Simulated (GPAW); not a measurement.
## 1T-PbSeTe monolayer: dipole along the normal against field, fitted and tested on a withheld row

System: 1T-PbSeTe monolayer, 1 Te, 1 Pb and 1 Se in the cell. Cell as run: a = 4.034, b = 4.034, c = 21.712 Å, angles 90.0, 90.0, 120.0°, 3 atoms. From the study “1T-PbSeTe monolayer in an electric field”.

Method: GPAW, PAW setups; layer in a repeated cell with vacuum, relaxation of atoms and in-plane cell; induced dipole against applied field (GPAW 26.7.0). Settings shared by all rows: cutoff 400 eV. The relaxation of atoms and cell ran in a fully periodic cell without the dipole layer, so the atoms of this polar layer felt a small spurious field. The layer's cell and atoms come from the relaxation; spin-orbit coupling and temperature are left out.

Results; the value marked ? is withheld:

```
field (V/Å)  dipole along the normal (e·Å)
       -0.2                        -0.1216
       -0.1                        -0.0742
      -0.05                        -0.0505
          0                        -0.0270
       0.05                        -0.0030
        0.1                         0.0207
        0.2                              ?
        0.3                         0.1158
```

**Question.** Choose a law, fit it, and give the withheld dipole along the normal (field = 0.2 V/Å).

**Law.** In a weak field the induced dipole is proportional to the field, so the points should lie on a straight line whose intercept is the permanent dipole. In symbols, p = c0 + c1 F, with dipole along the normal in e·Å.

**Fit.** Least squares on 7 rows: the means are 0.0142857 for F and -0.0199714 for the value; the sums about the means are Sxx = 0.153571 and Sxy = 0.0729221. So c1 = Sxy/Sxx = 0.474842 and c0 = -0.0199714 − c1 × 0.0142857 = -0.026755.

```
field (V/Å)  computed       fit  computed − fit
       -0.2   -0.1216  -0.12172         0.00012
       -0.1   -0.0742  -0.07424         0.00004
      -0.05   -0.0505  -0.05050         0.00000
          0   -0.0270  -0.02676        -0.00024
       0.05   -0.0030  -0.00301         0.00001
        0.1    0.0207   0.02073        -0.00003
        0.3    0.1158   0.11570         0.00010
```

The slope, 0.475 e Å²/V, is the response of the cell; times 14.40 eV Å it is a polarisability volume α of 6.84 Å³. Over the cell's area of 14.09 Å², 4πα/A = 6.1 Å, which in a slab model is d (1 − 1/ε).

**Prediction.** At field = 0.2 V/Å the law predicts 0.06821 e·Å. The computed value is 0.0682 e·Å, within one unit of its last digit of the prediction. The row lies between fitted rows, so this is an interpolation. The miss is of the size of the rounding of the printed values.

Measured cost of this study's runs, whether or not they are used above (GPAW, whole script, PBE, TePbSe, 3 atoms, k-mesh 9×9, cutoff 400 eV): 8 runs, 31 s to 1.8 min each, on 1 thread of Arm Neoverse V1, shared host.

[Logs are printed without paths, hosts, clocks, repeated set-up lines and the standing remarks that a program may print on its own settings, such as how far it seeks lower states.]

[Hosts, paths, dates, database ids (printed as entryN), source tags and the programs' standing remarks are cut or masked in the printed files.]
